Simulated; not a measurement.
# Phonon-limited resistivity of Pt-Pd-Pt stack of (100) layers, part 2 of 4

The plan: relax Pt-Pd-Pt stack of (100) layers, check its phonons, and, if the lattice is stable, compute its Eliashberg function and ρ(T).

DFT PBE, scalar-relativistic, plane waves, PAW; PAW set soft_1.

So far: The structure; Relaxing cell and atoms; Relaxing tightly for phonons.

### 4. Lattice stability: q 2×2×1, k 6×6×1

Couplings are defined for a stable lattice alone, so phonons come first.

Contents of input.yaml:

```yaml
crystal:
  lattice:
    - [2.6717298678, 0.0, 0.0]
    - [0.0, 2.6717298678, 0.0]
    - [0.0, 0.0, 31.5799999848]
  atoms:
    - { symbol: Pt, position: [0.0, 0.0, 0.1704207732] }
    - { symbol: Pd, position: [0.5, 0.5, 0.2357504751] }
    - { symbol: Pt, position: [0.0, 0.0, 0.301080177] }
  periodic: [true, true, false]
kpoints:
  mp_grid: { grid: [6, 6, 1] }
hamiltonian:
  xc: pbe
  pseudopotentials: { kind: paw, paw: { folder: soft_1 } }
scf:
  occupations: { method: methfessel_paxton, width: 0.2 }
output:
  eigenvalues: true
phonons:
  method: dfpt
  qmesh: [2, 2, 1]
  temperatures: { t_max: 1000, t_step: 50 }
  qpath:
    path: [[0.0, 0.0, 0.0], [0.0, 0.5, 0.0], [0.5, 0.5, 0.0], [0.0, 0.0, 0.0]]
    npoints: 10
```

Launch:

```sh
dft run input.yaml --threads 4 --pin off --max-ram 12288MiB --backend cpu --events-out ev --progress --plain --runs-dir out
```

Numbers of over 12 decimals in the logs are rounded to 6 here.

What it wrote:

```text
Warning: crystal.symmetry: narrowed to the stabiliser of the run's FFT grids — unitary ops 16 → 8. A phonons.method: dfpt run fills in the rows of the dynamical matrix that it does not solve by its symmetry operations, which is exact only for operations that map its FFT grids onto themselves: filled in by any other, the frequencies could depend on the order in which like atoms are typed, or, by more than the grids' own error, on where the crystal sits among the grids' points. Excluded: 8 operations. The run can therefore solve more perturbations, solve them on more k-points, or both, and cost more. [rest of the remark cut]
[...]
Crystal: 3 atoms, lattice volume = 225.422 Å³
Basis set: ecut = 420 eV, 4421 PW (Γ), exchange–correlation on 36×36×432 points (8 copies of the dense FFT grid, shifted against one another)
Bands: 33, of which v1, the nominal top of the filled ones, is band 27 counted from 1 (26 counted from 0)
Symmetry: 16 space group operations
k-points: 10 of 36 (irreducible under 8 space group operations)
[...]
SCF iter   1: F=—  HF=-32024.533734 eV  |F-HF|=—  |Δ(HF+E_count)|=         —  Δρ=9.72e-2  dr2=5.03e1  ethr=3.10e-3  ⟨swp⟩=14.6  Hψ=2466  notcnv=0
[...]
SCF iter  15: F=-32020.697732 eV  HF=-32020.697732 eV  |F-HF|=5.82e-11  |Δ(HF+E_count)|=  5.78e-10  S|Δr|=    0.00e0  Δρ=3.56e-8  dr2=3.45e-12  ethr=1.00e-12  ⟨swp⟩=22.2  Hψ=2820  notcnv=0
SCF 1 converged in 15 iterations: F = -32020.697732 eV  dr2 = 3.45e-12
[...]
phonons: the bands overlap, so this run is a metal and interpolates without the dipole-dipole term. If the crystal is really an insulator or semiconductor, its LO-TO splitting is missing
NSCF: frozen V_eff on 10 k-points
WARN: eigensolver did not converge (k=2): 1 band(s) unlocked after 2 eigensolves, warm-restarted (20 sweeps on the last) at ethr=2.64e-12 eV (storage-precision floor; scheduled 1.00e-12 eV) (lowest unlocked band 32, counted from 0; max residual 1.03e-3 eV among the unlocked bands, 1.03e-3 eV over every band; other slots of this pass that fall short are told together in one closing line; warning suppressed until the next SCF loop or pass starts)
WARN: eigensolver did not converge in 6 slots of this pass, the one above among them; of largest residual over every band (k=3): 1 band(s) unlocked (lowest unlocked band 32, counted from 0; max residual 4.28e-2 eV among the unlocked bands, 4.28e-2 eV over every band); of lowest unlocked band (k=2): band 32
[...]
DFPT response loops at q = (0, 0, 0) (fractional): preconditioner auto → none (partly filled bands, converged f_vac=0.745); β = 0.50; Broyden in place of MSR1
[...]
SCF converged after 15 iterations
Stability not checked: this state was not tested for a lower state beside it, because cold or Methfessel-Paxton smearing, or corrected tetrahedra, fill the levels in a way that the test cannot read (fill_not_monotonic; see scf.lower_state_search)
Free energy (F): -32020.697732 eV
[...]
Internal energy: -32020.668311 eV  (E = F + TS)
E sigma→0 (E₀):  -32020.690377 eV
Entropy (-TS):   -0.029422 eV (-9.807 meV/atom)
Fermi energy:    -5.798716 eV
[...]
--- Band table (eV; the first three rows and the last of 10) ---
  k-point 0: bands = [... 23 lower, -6.5376, -6.4500, -5.9275, -5.5580, -5.5580, -5.4552, -5.3242, -4.0274, ... 2 higher]
  k-point 1: bands = [... 23 lower, -7.1298, -6.6733, -6.2057, -6.0862, -5.7976, -5.4474, -4.5453, -2.1517, ... 2 higher]
  k-point 2: bands = [... 23 lower, -6.9533, -6.5364, -6.2650, -6.2348, -5.7780, -5.7395, -2.8832, 0.2751, ... 2 higher]
  k-point 9: bands = [... 23 lower, -5.8462, -5.2437, -3.9347, -3.9341, -0.9153, -0.9153, 1.8137, 1.8137, ... 2 higher]
--- Phonons (Γ-DFPT): 6 representative perturbations + reference (Σ response iterations 36) ---
  ASR residual: 2.296e-4 → 0.000e0 eV/Å²; symmetrization residual: 4.540e-5 eV/Å²
  The last average, over the group as it would stand without the narrowing to the FFT grids, took up to 1.384e-5 eV/Å² of the zone centre's force constants
  ASR residual per site (eV/Å²): 1.13e-4 2.30e-4 1.15e-4
  Γ frequencies (cm⁻¹): 0.00 0.00 0.00 41.23 41.23 89.05 125.06 125.06 185.14
--- Phonons (arbitrary-q DFPT): 3 irreducible q on the 2×2×1 mesh ---
  q = [0.0000, 0.0000, 0.0000] (star 1, of the zone-centre solve; hermiticity 8.62e-6, symmetrization 2.21e-12, taken by the last average 1.31e-6): -0.00 0.00 0.00 41.23 41.23 89.05 125.06 125.06 185.14
  q = [0.0000, -0.5000, 0.0000] (star 2, 9 solved perturbations on 16 of 36 k-point pairs; hermiticity 1.93e-6, symmetrization 5.84e-10, taken by the last average 6.03e-7): 53.51 70.42 90.45 92.74 107.65 108.34 145.13 184.76 246.55
  q = [-0.5000, -0.5000, 0.0000] (star 1, 6 solved perturbations in 78 linear systems a pass and spin channel, the states on 16 of 36 k-point pairs; hermiticity 3.81e-6, symmetrization 5.28e-10, taken by the last average 6.43e-7): -32.14 104.42 104.42 117.03 140.31 141.48 141.48 239.29 239.29
  sum rule: each row above includes the acoustic sum rule's correction from the zone centre's row sums; it moved no ω² by more than (0.77 cm⁻¹)²
  mesh force constants: q→R imaginary residual 9.48e-18; ASR residual 2.296e-4 → 0.000e0 eV/Å²; symmetrization residual 1.243e-14 eV/Å²
  interpolated dispersion: 31 rows × 9 modes
  density of states and harmonic sums: on the 24×24×1 q-mesh, interpolated from the force constants of a 2×2×1 supercell (no non-analytic term)
  largest difference from the sums on the solved wave vectors: F 1.85e-1 eV, S 2.61e-4 and C_V 7.60e-5 eV/K
  zero-point energy: 0.065840 eV/cell   skipped modes (ω ≤ 0): 16, of them read as no rigid motion or as one in doubt: 13 (1.128e-1 modes/cell left out, lowest -32.14 cm⁻¹)   left out of the sums: 1.31e-2 of the cell's modes: C_V's classical limit lies that fraction below 3 k_B per atom; for a crystal, a wire or a layer, F and S can be off by more, and a phonons.interpolated_qmesh denser along its periods is the remedy for the sampling
```

Elapsed: 91 s, on 4 threads of Arm Neoverse V1, shared host; peak memory 0.81 GiB.

Numbers from this step:

```
share of imaginary modes in the plain interpolation between solved wavevectors : 0.0101
highest frequency, solved or plainly interpolated                              : 246.6 cm⁻¹
```

Solved on the 2×2×1 mesh alone; all other wavevectors are interpolated. The phonon branches at the labelled points (cm⁻¹):

| point | branch 1 | branch 2 | branch 3 | branch 4 | branch 5 | branch 6 | branch 7 | branch 8 | branch 9 |
| --- | --- | --- | --- | --- | --- | --- | --- | --- | --- |
| Γ | 0 | 0 | 0 | 41 | 41 | 89 | 125 | 125 | 185 |
| halfway | 34 | 44 | 58 | 86 | 106 | 108 | 118 | 179 | 195 |
| X | 54 | 70 | 90 | 93 | 108 | 108 | 145 | 185 | 246 |
| halfway | 60 | 85 | 105 | 112 | 116 | 121 | 171 | 189 | 243 |
| M | -32 | 104 | 104 | 117 | 140 | 142 | 142 | 239 | 239 |
| halfway | 68 | 73 | 88 | 100 | 105 | 112 | 171 | 190 | 192 |
| Γ | 0 | 0 | 0 | 41 | 41 | 89 | 125 | 125 | 185 |

The phonon branches as a text plot (rows in cm⁻¹):

```
    241 |            ************************
    229 |           *                 *      ***
    217 |         **                **          **
    206 |                         **              **
    194 |       **               *                  ***
    183 |**********************                          ********
    171 |      *               *****              *******
    159 |    **               *     **       *****       **
    148 |              *******        ***  **
    136 |  **       ***               ************         ***
    125 |*******  **        ***********      ***  **          ***
    113 |       ***************************************
    101 |      ***            ****  *********************
     90 |**********************  ***              ***************
     78 |    ***     **   *******                   *******
     67 |  ****   ********    ***                 *****  *****
     55 | *    ***** *********   *                         *****
     43 |****** *****             **            **     **  ******
     32 |      ***                  **       ***         **   **
     20 | *  **                                               **
      9 | *****
     -3 |*                                                      *
    -15 | ***                         *                    *****
    -26 |                              ******
         Γ               X               M                      Γ
```

Lowest modes at the softest wavevector of the mesh. Modes at q = (0.500, 0.500, 0.000), with each element's share of the kinetic energy (negative means imaginary):

| mode | frequency (cm⁻¹) | Pt % | Pd % |
| --- | --- | --- | --- |
| 1 | -32.1 | 100 | 0 |
| 2 | 104.4 | 96 | 4 |
| 3 | 104.4 | 96 | 4 |
| 4 | 117.0 | 100 | 0 |
| 5 | 140.3 | 0 | 100 |
| 6 | 141.5 | 100 | 0 |

Displacements in mode 1 (-32.1 cm⁻¹), the largest set to 1, in the home cell:
```
Pt1  0.00  0.00  1.00
Pd2  0.00  0.00  0.00
Pt3  0.00  0.00 -1.00
```

Displacements in mode 6 (141.5 cm⁻¹), the largest set to 1, in the home cell (x, y, z of the real part, then of the imaginary part):
```
Pt1  1.00 -0.88  0.00 -0.04 -0.05  0.00
Pd2  0.00  0.00  0.00  0.00  0.00  0.00
Pt3 -1.00  0.88  0.00  0.04  0.05  0.00
```

Among the solved wavevectors the lowest mode, translations apart, is -32.1 cm⁻¹, imaginary.

### 5. Phonons: q 3×3×1, k 9×9×1

An imaginary mode on so few k-points may come from the sampling, so the phonons are repeated with another q and k mesh.

input.yaml, as its differences from that of step 4:

```diff
@@ -11,3 +11,3 @@
 kpoints:
-  mp_grid: { grid: [6, 6, 1] }
+  mp_grid: { grid: [9, 9, 1] }
 hamiltonian:
@@ -21,3 +21,3 @@
   method: dfpt
-  qmesh: [2, 2, 1]
+  qmesh: [3, 3, 1]
   temperatures: { t_max: 1000, t_step: 50 }
```

What it wrote:

```text
[...]
Crystal: 3 atoms, lattice volume = 225.422 Å³
Basis set: ecut = 420 eV, 4421 PW (Γ), exchange–correlation on 36×36×432 points (8 copies of the dense FFT grid, shifted against one another)
Bands: 33, of which v1, the nominal top of the filled ones, is band 27 counted from 1 (26 counted from 0)
Symmetry: 16 space group operations
k-points: 15 of 81 (irreducible under 8 space group operations)
[...]
SCF iter   1: F=—  HF=-32024.585166 eV  |F-HF|=—  |Δ(HF+E_count)|=         —  Δρ=9.69e-2  dr2=4.98e1  ethr=3.10e-3  ⟨swp⟩=13.7  Hψ=3562  notcnv=0
[...]
SCF iter  13: F=-32020.771935 eV  HF=-32020.771935 eV  |F-HF|=1.09e-10  |Δ(HF+E_count)|=  9.64e-10  S|Δr|=    0.00e0  Δρ=4.33e-8  dr2=3.71e-12  ethr=1.00e-12  ⟨swp⟩=22.5  Hψ=4548  notcnv=0
SCF 1 converged in 13 iterations: F = -32020.771935 eV  dr2 = 3.71e-12
[...]
SCF converged after 13 iterations
[...]
Free energy (F): -32020.771935 eV
[...]
Internal energy: -32020.772222 eV  (E = F + TS)
E sigma→0 (E₀):  -32020.772007 eV
Entropy (-TS):   0.000287 eV (0.096 meV/atom)
Fermi energy:    -5.723545 eV
[...]
--- Band table (eV; the first three rows and the last of 15) ---
  k-point 0: bands = [... 23 lower, -6.4899, -6.4317, -5.8996, -5.5213, -5.5213, -5.4486, -5.3164, -4.0045, ... 2 higher]
  k-point 1: bands = [... 23 lower, -6.8611, -6.3326, -6.2055, -5.8298, -5.5673, -5.3921, -5.0550, -2.9279, ... 2 higher]
  k-point 2: bands = [... 23 lower, -7.1757, -6.6205, -6.3603, -6.2942, -5.8414, -5.4882, -3.9654, -1.2991, ... 2 higher]
  k-point 14: bands = [... 23 lower, -5.8677, -5.5165, -4.5022, -4.3559, -1.8721, -0.2275, 0.3193, 2.3350, ... 2 higher]
[...]
ASR residual: 1.025e-4 → 0.000e0 eV/Å²; symmetrization residual: 6.359e-5 eV/Å²
[...]
ASR residual per site (eV/Å²): 3.69e-5 1.03e-4 2.65e-5
  Γ frequencies (cm⁻¹): 0.00 0.00 0.00 44.20 44.20 92.72 121.20 121.20 191.12
--- Phonons (arbitrary-q DFPT): 3 irreducible q on the 3×3×1 mesh ---
[...]
interpolated dispersion: 31 rows × 9 modes
[...]
zero-point energy: 0.065439 eV/cell   skipped modes (ω ≤ 0): 3   left out of the sums: 5.79e-4 of the cell's modes: C_V's classical limit lies that fraction below 3 k_B per atom; for a crystal, a wire or a layer, F and S can be off by more, and a phonons.interpolated_qmesh denser along its periods is the remedy for the sampling
```

Wall time 4.3 min (4 threads); peak memory 1.5 GiB; 17 min of CPU time.

Numbers from this step:

- zero point energy: 0.06544 eV/cell
- share of imaginary modes in the plain interpolation between solved wavevectors: 0
- highest frequency, solved or plainly interpolated: 240.7 cm⁻¹

Solved on the 3×3×1 mesh alone; all other wavevectors are interpolated. The phonon branches at the labelled points (cm⁻¹):

```
  point  branch 1  branch 2  branch 3  branch 4  branch 5  branch 6  branch 7  branch 8  branch 9
      Γ         0         0         0        44        44        93       121       121       191
halfway        25        46        52        76        97       116       118       182       190
      X        53        59        71        75       103       107       157       186       241
halfway        63        81       105       108       114       142       174       182       234
      M        56        87       134       134       140       140       147       230       230
halfway        64        69        92        98       106       118       175       181       188
      Γ         0         0         0        44        44        93       121       121       191
```

The phonon branches as a text plot (rows in cm⁻¹):

```
    236 |            *****************
    226 |           *                 **********
    216 |                           **          **
    206 |         **                            ****
    196 |*                        **              **            *
    186 | *********************  *                  ***  *******
    176 |      *               ***                *******
    165 |                      ** ****       *****     **
    155 |    **        ********       ***  **            **
    145 |           ***        ***       **              **
    135 |  **                 *   ****************         ***
    125 |****     **        **      ***      *******          ***
    115 |    ********     **     ***            *******
    105 |      *  ****************                *******
     95 |**     **             **                   *******     *
     85 |  *****              *  *****************     *********
     75 |    ********************                 **   **
     65 |  ****     ***   **********            *******  *****
     55 |  **   ************        ************       **  *****
     45 |*********  ***                                    ******
     35 |      *  **                                     **
     25 | *  ** **                                         *****
     15 |  *****
      5 |****                                                 ***
         Γ               X               M                      Γ
```

Lowest modes at the softest wavevector of the mesh. Modes at q = (0.333, 0.000, 0.000), with each element's share of the kinetic energy:

| mode | frequency (cm⁻¹) | Pt % | Pd % |
| --- | --- | --- | --- |
| 1 | 37.8 | 87 | 13 |
| 2 | 55.9 | 100 | 0 |
| 3 | 59.4 | 84 | 16 |
| 4 | 73.4 | 94 | 6 |
| 5 | 105.2 | 80 | 20 |
| 6 | 113.6 | 13 | 87 |

Displacements in mode 1 (37.8 cm⁻¹), the largest set to 1, in the home cell (x, y, z of the real part, then of the imaginary part):
```
Pt1  0.00  0.99  0.00  0.00 -0.13  0.00
Pd2  0.00  0.45  0.00  0.00  0.59  0.00
Pt3  0.00  0.99  0.00  0.00 -0.13  0.00
```

Displacements in mode 5 (105.2 cm⁻¹), the largest set to 1, in the home cell (x, y, z of the real part, then of the imaginary part):
```
Pt1  0.92  0.00 -0.10  0.20  0.00  0.44
Pd2  0.00  0.00  0.95  0.00  0.00 -0.30
Pt3 -0.92  0.00 -0.10 -0.20  0.00  0.44
```

Among the solved wavevectors the lowest mode, translations apart, is 37.8 cm⁻¹, so these are real on this k mesh. This mesh lacks the wavevector at which the coarser one was unstable.

[end of part 2 of 4]

[Logs are printed without paths, hosts, clocks, repeated set-up lines and the standing remarks that a program may print on its own settings, such as how far it seeks lower states.]

[Hosts, paths, dates, database ids (printed as entryN), source tags and the programs' standing remarks are cut or masked in the printed files.]
